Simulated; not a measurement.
```cif
data_cs2
_symmetry_space_group_name_H-M 'Fm-3m'
_symmetry_Int_Tables_number 225
_cell_length_a 5.4611
_cell_length_b 5.4611
_cell_length_c 5.4611
_cell_angle_alpha 90.000
_cell_angle_beta 90.000
_cell_angle_gamma 90.000
_cell_volume 162.87
loop_
_atom_site_label
_atom_site_type_symbol
_atom_site_symmetry_multiplicity
_atom_site_Wyckoff_symbol
_atom_site_fract_x
_atom_site_fract_y
_atom_site_fract_z
_atom_site_occupancy
C1 C 4 a 0.00000 0.00000 0.00000 1
S1 S 8 c 0.25000 0.75000 0.75000 1
_calc_subject 'CS2 (invented, fluorite type): runs on the way to band edges'
_calc_method 'DFT PBEsol, scalar-relativistic, plane waves, PAW'
_calc_program 'unnamed code'
_calc_settings_of_one_run 'cutoff 420 eV, 14×14×14 k-mesh, Gaussian occupations, smearing width 0.1 eV'
_calc_cost '4 runs, 11 s in all on 2 threads of Arm Neoverse V1, shared host (the runs of this entry)'
_calc_notes 'The structure was built from a prototype and need not be the compound’s stable phase.'
_calc_volume_per_atom '13.6 Å³'
_calc_gap_on_the_k_mesh_of_the_ground_state '0 eV'
```

[Launcher and loader lines and one remark on files are left out of these logs.]

[Logs are printed without paths, hosts, clocks, repeated set-up lines and the standing remarks that a program may print on its own settings, such as how far it seeks lower states.]

[Hosts, paths, dates, database ids (printed as entryN), source tags and the programs' standing remarks are cut or masked in the printed files.]
